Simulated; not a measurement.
# 1T-GeClBr under 2H-CrSSe, AA': dipole of the cell against applied field, fitted and tested on a withheld row

System: 1T-GeClBr under 2H-CrSSe, AA', 1 Br, 1 Ge, 1 Cl, 1 Se, 1 Cr and 1 S in the cell. Cell as run: a = 3.290, b = 3.290, c = 27.542 Å, angles 90.0, 90.0, 120.0°, 6 atoms. From the study “Stack of 1T-GeClBr under 2H-CrSSe, upper layer turned by 180° in a perpendicular field”.

Method: plane-wave DFT, PBEsol-D3(BJ), built-in PAW; response to a field along the normal, atoms held. The program's warnings: xc potential rough in thin density. Semilocal functionals give gaps that are too small, and excitons are not included. The main runs have no spin polarisation; a magnetic state could lie lower and would change these results. Spin-orbit coupling is left out.

The table, with one value held back:

| applied field (V/Å) | dipole of the cell (e·Å) |
| --- | --- |
| -0.2 | ? |
| -0.1 | -0.1192 |
| 0 | -0.0633 |
| 0.1 | -0.0074 |
| 0.2 | 0.0486 |
| 0.35 | 0.1327 |

**Question.** Choose a law, fit it, and give the withheld dipole of the cell (applied field = -0.2 V/Å).

**Law.** In a weak field the induced dipole is proportional to the field, so the points should lie on a straight line whose intercept is the permanent dipole. In symbols, p = c0 + c1 F, with dipole of the cell in e·Å.

**Fit.** Least squares on 5 rows: the means are 0.11 for F and -0.00172 for the value; the sums about the means are Sxx = 0.122 and Sxy = 0.068291. So c1 = Sxy/Sxx = 0.559762 and c0 = -0.00172 − c1 × 0.11 = -0.063294.

| applied field (V/Å) | computed | fit | computed − fit |
| --- | --- | --- | --- |
| -0.1 | -0.1192 | -0.11927 | 0.00007 |
| 0 | -0.0633 | -0.06329 | -0.00001 |
| 0.1 | -0.0074 | -0.00732 | -0.00008 |
| 0.2 | 0.0486 | 0.04866 | -0.00006 |
| 0.35 | 0.1327 | 0.13262 | 0.00008 |

The slope, 0.56 e Å²/V, is the response of the cell; times 14.40 eV Å it is a polarisability volume α of 8.06 Å³. Over the cell's area of 9.376 Å², 4πα/A = 10.8 Å, which in a slab model is d (1 − 1/ε).

**Prediction.** At applied field = -0.2 V/Å the law predicts -0.17525 e·Å. The computed value is -0.1750 e·Å, 0.00025 above the prediction (0.1 % of it). The row lies beyond the fitted rows, so this is an extrapolation. The miss is 3.8 times the rms residual of the fit, 0.00006.

Measured cost of this study's runs, whether or not they are used above (PBEsol-D3(BJ), CrGeSeSBrCl, 6 atoms, k-mesh 18×18×1, cutoff 420 eV), all on 4 threads of Arm Neoverse V2, shared host:

| run | runs | wall time |
| --- | --- | --- |
| SCF, bands and DOS | 2 | 26 to 29 s each |
| SCF and bands | 4 | 19 s each |

[Hosts, paths, dates, database ids (printed as entryN), source tags and the programs' standing remarks are cut or masked in the printed files.]

[Maps of the electrostatic potential energy from the program leave out the sawtooth potential of an applied field or a dipole correction, so their vacuum need not be flat; planar profiles and work functions include it.]
